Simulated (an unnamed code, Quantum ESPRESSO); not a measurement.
# Thickness dependence of 1T-CaF2, part 4 of 7

What does each added layer of 1T-CaF2 bring in screening, and what does it do to the gap?

Quantum ESPRESSO 7.5; plane-wave DFT, LDA, GBRV ultrasoft pseudopotentials; geometry by the unnamed code with PAW datasets.

So far. Step 3 (Self-consistent run, 1 layer: no field): The run needed 12 iterations to bring the estimated error under 1e-09 Ry; the largest force on any atom, held or free, is 0.49 eV/Å. Step 6 (Electrostatic potential, 1 layer): The slope in the vacuum is 0.100 eV/Å for an applied 0.10 V/Å, as it should be.

## 9. Geometry from the unnamed code, 2 layers

Level of this step: plane-wave DFT, PBE-D3(BJ), unnamed-code PAW (unnamed code).

System of this step: 1T-CaF2, 2 layers, AA stacking. The cell holds 6 atoms: 4 F and 2 Ca. Cell: a = 3.580 Å, b = 3.580 Å, c = 23.976 Å, α = 90.0°, β = 90.0°, γ = 120.0°. It derives from CaF2. Vacuum lies along c.

The input, input.yaml:

```yaml
crystal:
  lattice:
    - [3.58, 0.0, 0.0]
    - [-1.79, 3.1003709455, 0.0]
    - [0.0, 0.0, 23.975890459]
  atoms:
    - { symbol: F, position: [0.6666666667, 0.3333333333, 0.3545228076] }
    - { symbol: Ca, position: [0.0, 0.0, 0.3928518372] }
    - { symbol: F, position: [0.3333333333, 0.6666666667, 0.4311808668] }
    - { symbol: F, position: [0.6666666667, 0.3333333333, 0.5688191332] }
    - { symbol: Ca, position: [0.0, 0.0, 0.6071481628] }
    - { symbol: F, position: [0.3333333333, 0.6666666667, 0.6454771924] }
kpoints:
  mp_grid: { grid: [12, 12, 1] }
hamiltonian:
  xc: pbe
  dispersion: d3bj
scf:
  occupations: { method: fermi_dirac, width: 0.05 }
  convergence: { dr2_threshold: 1.0e-08 }
efield:
  axis: 3
  dipole_correction: true
  ramp_position: 0.97
  ramp_width: 0.04
relax:
  f_tol: 0.01
  cell: { fix: [c, alpha, beta] }
output:
  write_potential: true
  write_density: true
  volumetric_format: npy
```

Command:

```
$ dft run input.yaml --threads 4 --pin off --max-ram 8192MiB --backend cpu --events-out ev --progress --plain --runs-dir out
```

Numbers of over 12 decimals in the logs are rounded to 6 here.

The program printed:

```text
[...]
Crystal: 6 atoms, lattice volume = 266.116 Å³
Basis set: ecut = 420 eV, 5091 PW (Γ), exchange–correlation on 48×48×324 points (8 copies of the dense FFT grid, shifted against one another)
Bands: 30, of which v1, the nominal top of the filled ones, is band 24 counted from 1 (23 counted from 0)
Symmetry: 6 space group operations
k-points: 19 of 144 (time reversal used)
[...]
SCF iter   1: F=—  HF=-6879.314386 eV  |F-HF|=—  |Δ(HF+E_count)|=         —  Δρ=8.92e-4  dr2=3.33e-3  ethr=1.77e-3  p=0.000 e·Å  D=5.66e-5 V/Å  ΔV_dip=-0.00 eV  dr2_dipole=5.98e-10  V_vac-E_F(+/−)=5.04/5.04 eV  ⟨swp⟩=13.7  Hψ=3876  notcnv=0
[...]
SCF iter   7: F=-6879.315098 eV  HF=-6879.315098 eV  |F-HF|=1.27e-9  |Δ(HF+E_count)|=   6.83e-8  Δρ=1.81e-6  dr2=5.19e-9  ethr=2.08e-11  p=0.000 e·Å  D=2.18e-6 V/Å  ΔV_dip=-0.00 eV  dr2_dipole=1.93e-12  V_vac-E_F(+/−)=5.16/5.16 eV  ⟨swp⟩=7.1  Hψ=3888  notcnv=0
SCF 1 converged in 7 iterations: F = -6879.315098 eV  dr2 = 5.19e-9
[...]
relax step   1: F+E_penalty+E_count = -6879.31509821 eV  Δ(F+E_penalty+E_count) = +0.000e0 eV  max|allowed force component| = 3.289e-1 eV/Å  Δτ_max = 0.0000 Å  P = +0.713 GPa  Ω = 266.116 Å³  fix = [c, alpha, beta]  reactions: c +0.493 GPa  (7 SCF iters, accepted)
Crystal: 6 atoms, lattice volume = 264.998 Å³
[...]
SCF iter   8: F=-6879.364389 eV  HF=-6879.364389 eV  |F-HF|=8.12e-9  |Δ(HF+E_count)|=   2.97e-7  Δρ=2.06e-6  dr2=4.40e-9  ethr=2.08e-11  p=0.000 e·Å  D=1.03e-6 V/Å  ΔV_dip=-0.00 eV  dr2_dipole=1.16e-12  V_vac-E_F(+/−)=5.33/5.33 eV  ⟨swp⟩=6.9  Hψ=3979  notcnv=0
SCF 2 converged in 8 iterations: F = -6879.364389 eV  dr2 = 4.40e-9
relax step   2: F+E_penalty+E_count = -6879.36438909 eV  Δ(F+E_penalty+E_count) = -4.929e-2 eV  max|allowed force component| = 6.013e-2 eV/Å  Δτ_max = 0.1915 Å  P = +0.003 GPa  Ω = 264.998 Å³  energy of the carried Pulay correction = +1.237e-3 eV  fix = [c, alpha, beta]  reactions: c -0.281 GPa  (8 SCF iters, accepted)
Crystal: 6 atoms, lattice volume = 266.566 Å³
[...]
SCF iter   8: F=-6879.382801 eV  HF=-6879.382801 eV  |F-HF|=1.30e-8  |Δ(HF+E_count)|=   4.11e-7  Δρ=2.88e-6  dr2=9.08e-9  ethr=2.08e-11  p=0.000 e·Å  D=1.12e-6 V/Å  ΔV_dip=-0.00 eV  dr2_dipole=9.43e-13  V_vac-E_F(+/−)=5.29/5.29 eV  ⟨swp⟩=7.1  Hψ=4040  notcnv=0
SCF 3 converged in 8 iterations: F = -6879.382801 eV  dr2 = 9.08e-9
relax step   3: F+E_penalty+E_count = -6879.38280133 eV  Δ(F+E_penalty+E_count) = -1.841e-2 eV  max|allowed force component| = 7.160e-2 eV/Å  Δτ_max = 0.1949 Å  P = -0.111 GPa  Ω = 266.566 Å³  energy of the carried Pulay correction = -4.963e-4 eV  fix = [c, alpha, beta]  reactions: c -0.223 GPa  (8 SCF iters, accepted)
[...]
relax step   4: F+E_penalty+E_count = -6879.38180926 eV  Δ(F+E_penalty+E_count) = +9.921e-4 eV  max|allowed force component| = 3.248e-2 eV/Å  Δτ_max = 0.1498 Å  P = -0.014 GPa  Ω = 267.727 Å³  energy of the carried Pulay correction = -1.773e-3 eV  fix = [c, alpha, beta]  reactions: c +0.053 GPa  (9 SCF iters, accepted)
[...]
relax step   5: F+E_penalty+E_count = -6879.38468060 eV  Δ(F+E_penalty+E_count) = -2.871e-3 eV  max|allowed force component| = 1.679e-2 eV/Å  Δτ_max = 0.0602 Å  P = -0.002 GPa  Ω = 267.725 Å³  energy of the carried Pulay correction = -1.770e-3 eV  fix = [c, alpha, beta]  reactions: c +0.022 GPa  (8 SCF iters, accepted)
[...]
relax step   6: F+E_penalty+E_count = -6879.38533243 eV  Δ(F+E_penalty+E_count) = -6.518e-4 eV  max|allowed force component| = 4.775e-3 eV/Å  Δτ_max = 0.0163 Å  P = -0.010 GPa  Ω = 267.277 Å³  energy of the carried Pulay correction = -1.278e-3 eV  fix = [c, alpha, beta]  reactions: c -0.025 GPa  (7 SCF iters, accepted)
[...]
SCF iter   5: F=-6879.386708 eV  HF=-6879.386708 eV  |F-HF|=1.24e-9  |Δ(HF+E_count)|=   7.85e-8  Δρ=1.19e-7  dr2=1.36e-11  ethr=1.00e-12  p=0.000 e·Å  D=5.90e-7 V/Å  ΔV_dip=-0.00 eV  dr2_dipole=1.63e-14  V_vac-E_F(+/−)=5.23/5.23 eV  ⟨swp⟩=5.7  Hψ=3166  notcnv=0
SCF 7 converged in 5 iterations: F = -6879.386708 eV  dr2 = 1.36e-11
relax step   7: F+E_penalty+E_count = -6879.38670780 eV  Δ(F+E_penalty+E_count) = -1.375e-3 eV  max|allowed force component| = 4.756e-3 eV/Å  Δτ_max = 0.0000 Å  P = +0.003 GPa  Ω = 267.277 Å³  fix = [c, alpha, beta]  reactions: c -0.012 GPa  stress off target by 1.00e-2 GPa on what of the cell is left free  SCF on the basis re-selected at this cell (its energy is not comparable with the rows above)  (5 SCF iters)
[...]
SCF converged after 5 iterations
an eigenvalue changed by more than its tolerance at an iteration that met the thresholds in force, so the SCF went on 1 time: the last check found none over its tolerance
Free energy (F): -6879.386708 eV
[...]
Internal energy: -6879.386708 eV  (E = F + TS)
E sigma→0 (E₀):  -6879.386708 eV
Fermi energy:    -1.580896 eV
Dipole field:    D = 0.000000 V/Å  (p = 0.000001 e·Å, saw-weighted, corrected)
Work function:   Φ+ = 5.2286 eV   Φ− = 5.2286 eV
[...]
--- Forces (eV/Å), atoms counted from 1 ---
  atom   1  F      0.00000000     0.00000000     0.00445651
  atom   2  Ca    -0.00000000    -0.00000000    -0.00029271
  atom   3  F      0.00000000    -0.00000000    -0.00475655
  atom   4  F     -0.00000000     0.00000000     0.00475112
  atom   5  Ca     0.00000000     0.00000000     0.00029876
  atom   6  F      0.00000000    -0.00000000    -0.00445766
  max |Σ_I F_I| component: 5.39e-7 eV/Å
--- Stress (GPa, compression-positive) ---
        0.010028       0.000000       0.000000
        0.000000       0.010028      -0.000000
        0.000000      -0.000000      -0.012189
  P = ⅓ Tr σ = 0.0026 GPa (0.026 kbar)
--- Band table (eV; the first three rows and the last of 19) ---
  k-point 0: bands = [... 20 lower, -5.4169, -5.3633, -5.3633, -5.1835, 1.7810, 2.3988, 3.2327, 3.8707, ... 2 higher]
  k-point 1: bands = [... 20 lower, -5.4407, -5.4056, -5.3816, -5.1605, 1.9272, 2.5121, 3.2976, 3.9356, ... 2 higher]
  k-point 2: bands = [... 20 lower, -5.5054, -5.4341, -5.3574, -5.1382, 2.3132, 2.8262, 3.4510, 3.9556, ... 2 higher]
  k-point 18: bands = [... 20 lower, -5.5575, -5.4455, -5.4010, -5.4010, 3.4101, 4.0649, 4.0649, 4.1563, ... 2 higher]
--- Relaxed structure (6 steps of the walk, 6 accepted, 1 SCFs on fresh bases) ---
[...]
cell:  # Å, volume = 267.2767 Å³
    - [3.587797, 0, 0]
    - [-1.793898, 3.107123, 0]
    - [0, 0, 23.975890459]
  atoms:
    - { symbol: F, position: [0.666667, 0.333333, 0.368852] }
    - { symbol: Ca, position: [0, 0, 0.409121] }
    - { symbol: F, position: [0.333333, 0.666667, 0.449297] }
    - { symbol: F, position: [0.666667, 0.333333, 0.550703] }
    - { symbol: Ca, position: [0, 0, 0.590879] }
    - { symbol: F, position: [0.333333, 0.666667, 0.631148] }
```

The job ended after 23 s (4 threads of Arm Neoverse V1, shared host; peak memory 0.56 GiB).

The steps of the relaxation:

| step | energy less that of the first step (eV) | largest force component (eV/Å) | pressure (GPa) | volume (Å³) |
| --- | --- | --- | --- | --- |
| 1 | 0.0000 | 0.3289 | 0.71 | 266.12 |
| 2 | -0.0493 | 0.0601 | 0.00 | 265.00 |
| 3 | -0.0677 | 0.0716 | -0.11 | 266.57 |
| 4 | -0.0667 | 0.0325 | -0.01 | 267.73 |
| 5 | -0.0696 | 0.0168 | 0.00 | 267.73 |
| 6 | -0.0702 | 0.0048 | -0.01 | 267.28 |
| 7* | -0.0716 | 0.0048 | 0.00 | 267.28 |

Relaxation steps marked * repeat the geometry before them on a plane-wave basis chosen anew for their cell, so energy and pressure can jump there.

| cell as run | before | after | change |
| --- | --- | --- | --- |
| a (Å) | 3.580 | 3.588 | +0.2 % |
| b (Å) | 3.580 | 3.588 | +0.2 % |

The atoms that moved most (Å, along periodic axes as changes of fractional coordinates times the final cell, across vacuum about the mean position):

| atom | dx | dy | dz | length |
| --- | --- | --- | --- | --- |
| F3 | 0.000 | 0.000 | 0.434 | 0.434 |
| F4 | 0.000 | 0.000 | -0.434 | 0.434 |
| Ca5 | 0.000 | 0.000 | -0.390 | 0.390 |
| Ca2 | 0.000 | 0.000 | 0.390 | 0.390 |
| F6 | 0.000 | 0.000 | -0.344 | 0.344 |
| F1 | 0.000 | 0.000 | 0.344 | 0.344 |

The relaxed structure:

```xyz
6
Lattice="3.5878 0.0000 0.0000 -1.7939 3.1071 0.0000 0.0000 0.0000 23.9759" Properties=species:S:1:pos:R:3
F     1.7939    1.0357    8.8436
Ca    0.0000    0.0000    9.8091
F     0.0000    2.0714   10.7723
F     1.7939    1.0357   13.2036
Ca    0.0000    0.0000   14.1668
F     0.0000    2.0714   15.1323
```

Numbers from this step:

```
free energy                                                      : -6879.3867 eV
Fermi energy                                                     : -1.581 eV
gap by band count                                                : 6.919 eV
dipole along the normal                                          : 6.52e-7 e·Å
vacuum level at the upper face over a Fermi level inside the gap : 5.229 eV
vacuum level at the lower face over a Fermi level inside the gap : 5.229 eV
```

## 10. Self-consistent run, 2 layers: no field

Level of this step: plane-wave DFT, LDA, GBRV ultrasoft pseudopotentials (Quantum ESPRESSO 7.5).

The input, n2.f0.in:

```
&control
  prefix = 'n2.f0'
  outdir = './out'
  pseudo_dir = './pseudo'
  calculation = 'scf'
  tprnfor = .true.
  tefield = .true.
  dipfield = .true.
/
&system
  ibrav = 0
  nat = 6
  ntyp = 2
  ecutwfc = 40
  ecutrho = 200
  occupations = 'smearing'
  smearing = 'fd'
  degauss = 0.004
  edir = 3
  emaxpos = 0.97
  eopreg = 0.04
  eamp = 0.0
  nbnd = 28
/
&electrons
  conv_thr = 1e-09
  mixing_beta = 0.4
  electron_maxstep = 120
  mixing_mode = 'plain'
/
ATOMIC_SPECIES
  F   18.9984  f_lda_v1.4.uspp.F.UPF
  Ca  40.0780  ca_lda_v1.uspp.F.UPF
CELL_PARAMETERS angstrom
  3.58779672837515 -0.00000000000000 -0.00000000000000
  -1.79389836418757 3.10712311038757 -0.00000000000000
  -0.00000000000000 -0.00000000000000 23.97589045900000
ATOMIC_POSITIONS crystal
  F   0.666666666667 0.333333333333 0.368852350869
  Ca  -0.000000000000 -0.000000000000 0.409121442850
  F   0.333333333333 0.666666666667 0.449297052074
  F   0.666666666667 0.333333333333 0.550702977985
  Ca  0.000000000000 0.000000000000 0.590878532500
  F   0.333333333333 0.666666666667 0.631147643720
K_POINTS automatic
  12 12 1 0 0 0
```

Command:

```
$ OMP_NUM_THREADS=1 mpirun -n 4 pw.x -nk 4 -in n2.f0.in > n2.f0.out
```

The program printed:

```text
[banner, memory and clock lines left out]
Program PWSCF v.7.5 starts
[...]
number of electrons       =        48.00
     number of Kohn-Sham states=           28
     kinetic-energy cutoff     =      40.0000  Ry
     charge density cutoff     =     200.0000  Ry
[...]
number of k points=    74  Fermi-Dirac smearing, width (Ry)=  0.0040
[...]
Dense  grid:    86171 G-vectors     FFT dimensions: (  32,  32, 216)
[...]
negative rho (up, down):  3.538E-04 0.000E+00
[...]
Starting wfcs are   36 randomized atomic wfcs
[...]
negative rho (up, down):  5.326E-05 0.000E+00
[...]
estimated scf accuracy    <       0.78319465 Ry
[...]
negative rho (up, down):  2.113E-05 0.000E+00
[...]
estimated scf accuracy    <       0.06475405 Ry
[...]
negative rho (up, down):  1.573E-04 0.000E+00
[...]
estimated scf accuracy    <       0.01728846 Ry
[...]
negative rho (up, down):  2.034E-04 0.000E+00
[...]
estimated scf accuracy    <       0.00526691 Ry
[...]
negative rho (up, down):  2.511E-04 0.000E+00
[...]
estimated scf accuracy    <       0.00066058 Ry
[...]
negative rho (up, down):  2.774E-04 0.000E+00
[...]
estimated scf accuracy    <       0.00025769 Ry
[...]
negative rho (up, down):  2.927E-04 0.000E+00
[...]
estimated scf accuracy    <       0.00000223 Ry
[...]
negative rho (up, down):  3.015E-04 0.000E+00
[...]
estimated scf accuracy    <       0.00000019 Ry
[...]
negative rho (up, down):  3.068E-04 0.000E+00
[...]
estimated scf accuracy    <       0.00000018 Ry
[...]
negative rho (up, down):  3.100E-04 0.000E+00
[...]
estimated scf accuracy    <       0.00000012 Ry
[...]
negative rho (up, down):  3.118E-04 0.000E+00
[...]
Total length         43.4956 bohr
[...]
estimated scf accuracy    <          2.4E-09 Ry
[...]
negative rho (up, down):  3.146E-04 0.000E+00
[...]
Computed dipole along edir(3) :
        Dipole               -0.0000 Ry au,         -0.0000 Debye
        Dipole field         -0.0000 Ry au,
        Potential amp.        0.0000 Ry
        Total length         43.4956 bohr
[...]
the Fermi energy is    -1.3284 ev
!    total energy              =    -345.08257368 Ry
     estimated scf accuracy    <          2.9E-11 Ry
     smearing contrib. (-TS)   =       0.00000000 Ry
     internal energy E=F+TS    =    -345.08257368 Ry
[...]
one-electron contribution =   -2590.19643948 Ry
     hartree contribution      =    1304.34374127 Ry
     xc contribution           =     -60.33726952 Ry
     ewald contribution        =    1001.10739406 Ry
     electric field correction =       0.00000000 Ry
     convergence has been achieved in  12 iterations
     negative rho (up, down):  3.146E-04 0.000E+00
[...]
Total force =     0.034539     Total SCF correction =     0.000010
[...]
```

This step gave:

- free energy: -4695.0876 eV
- Fermi energy: -1.328 eV
- dipole along the normal: 0 e·Å
- valence top, on the run's zero: -5.502 eV
- conduction bottom, on the run's zero: 1.201 eV
- gap by band count: 6.703 eV

## 11. Electrostatic potential, 2 layers

The input, n2.f0.pot.in:

```
&inputpp
  prefix = 'n2.f0'
  outdir = './out'
  filplot = 'n2.f0.pot.dat'
  plot_num = 11
/
```

Command:

```
$ OMP_NUM_THREADS=1 mpirun -n 4 pp.x -in n2.f0.pot.in > n2.f0.pot.out
```

Numbers from this step:

```
slope of the potential above                                          : 1.12e-5 eV/Å
upper vacuum line continued to the top atoms, over the valence top    : 9.150 eV
slope of the potential below                                          : -1.12e-5 eV/Å
lower vacuum line continued to the bottom atoms, over the valence top : 9.150 eV
vacuum level at the upper face over the valence top of the mesh       : 9.150 eV
vacuum level at the lower face over the valence top of the mesh       : 9.150 eV
```

## 12. Self-consistent run, 2 layers: field 0.1 V/Å

n2.f1.in, as its differences from the input of step 10:

```diff
@@ -1,3 +1,3 @@
 &control
-  prefix = 'n2.f0'
+  prefix = 'n2.f1'
   outdir = './out'
@@ -21,3 +21,3 @@
   eopreg = 0.04
-  eamp = 0.0
+  eamp = 0.00194469
   nbnd = 28
@@ -29,2 +29,3 @@
   mixing_mode = 'plain'
+  startingpot = 'file'
 /
```

Command:

```
$ cp -r out/n2.f0.save out/n2.f1.save
$ OMP_NUM_THREADS=1 mpirun -n 4 pw.x -nk 4 -in n2.f1.in > n2.f1.out
```

The program printed:

```text
[banner, memory and clock lines left out]
Program PWSCF v.7.5 starts
[...]
number of electrons       =        48.00
     number of Kohn-Sham states=           28
     kinetic-energy cutoff     =      40.0000  Ry
     charge density cutoff     =     200.0000  Ry
[...]
number of k points=    74  Fermi-Dirac smearing, width (Ry)=  0.0040
[...]
Dense  grid:    86171 G-vectors     FFT dimensions: (  32,  32, 216)
[...]
The initial density is read from file :
[...]
negative rho (up, down):  3.146E-04 0.000E+00
[...]
Starting wfcs are   36 randomized atomic wfcs
[...]
negative rho (up, down):  3.146E-04 0.000E+00
[...]
estimated scf accuracy    <       0.00032253 Ry
[...]
negative rho (up, down):  3.146E-04 0.000E+00
[...]
estimated scf accuracy    <       0.00001778 Ry
[...]
negative rho (up, down):  3.146E-04 0.000E+00
[...]
estimated scf accuracy    <       0.00000098 Ry
[...]
negative rho (up, down):  3.146E-04 0.000E+00
[...]
estimated scf accuracy    <       0.00000014 Ry
[...]
negative rho (up, down):  3.146E-04 0.000E+00
[...]
estimated scf accuracy    <          8.7E-09 Ry
[...]
negative rho (up, down):  3.146E-04 0.000E+00
[...]
estimated scf accuracy    <          1.9E-09 Ry
[...]
negative rho (up, down):  3.146E-04 0.000E+00
[...]
Computed dipole along edir(3) :
        Dipole                0.0487 Ry au,          0.1239 Debye
        Dipole field          0.0003 Ry au,
        E field amplitude [Ha a.u.]:  1.9447E-03
        Potential amp.        0.1396 Ry
        Total length         43.4956 bohr
[...]
the Fermi energy is    -1.4013 ev
!    total energy              =    -345.08266812 Ry
     estimated scf accuracy    <          5.9E-10 Ry
     smearing contrib. (-TS)   =       0.00000000 Ry
     internal energy E=F+TS    =    -345.08266812 Ry
[...]
one-electron contribution =   -2590.19565133 Ry
     hartree contribution      =    1304.34298610 Ry
     xc contribution           =     -60.33722395 Ry
     ewald contribution        =    1001.10739406 Ry
     electric field correction =      -0.00017300 Ry
     convergence has been achieved in   7 iterations
     negative rho (up, down):  3.146E-04 0.000E+00
[...]
Total force =     0.035099     Total SCF correction =     0.000126
[...]
```

This step gave:

| Quantity | Value |
| --- | --- |
| free energy | -4695.0889 eV |
| Fermi energy | -1.401 eV |
| dipole along the normal | 0.02580 e·Å |
| valence top, on the run's zero | -5.430 eV |
| conduction bottom, on the run's zero | 1.196 eV |
| gap by band count | 6.627 eV |

## 13. Electrostatic potential, 2 layers

The input, n2.f1.pot.in:

```
&inputpp
  prefix = 'n2.f1'
  outdir = './out'
  filplot = 'n2.f1.pot.dat'
  plot_num = 11
/
```

Command:

```
$ OMP_NUM_THREADS=1 mpirun -n 4 pp.x -in n2.f1.pot.in > n2.f1.pot.out
```

Numbers from this step:

* slope of the potential above: 0.1000 eV/Å
* upper vacuum line continued to the top atoms, over the valence top: 9.203 eV
* slope of the potential below: 0.09999 eV/Å
* lower vacuum line continued to the bottom atoms, over the valence top: 8.993 eV

The slope in the vacuum is 0.100 eV/Å for an applied 0.10 V/Å, as it should be.

(Continued in part 5 of 7.)

[Logs are printed without paths, hosts, clocks, repeated set-up lines and the standing remarks that a program may print on its own settings, such as how far it seeks lower states.]

[Hosts, paths, dates, database ids (printed as entryN), source tags and the programs' standing remarks are cut or masked in the printed files.]

[Maps of the electrostatic potential energy from the unnamed code leave out the sawtooth potential of an applied field or a dipole correction, so their vacuum need not be flat; planar profiles and work functions include it.]
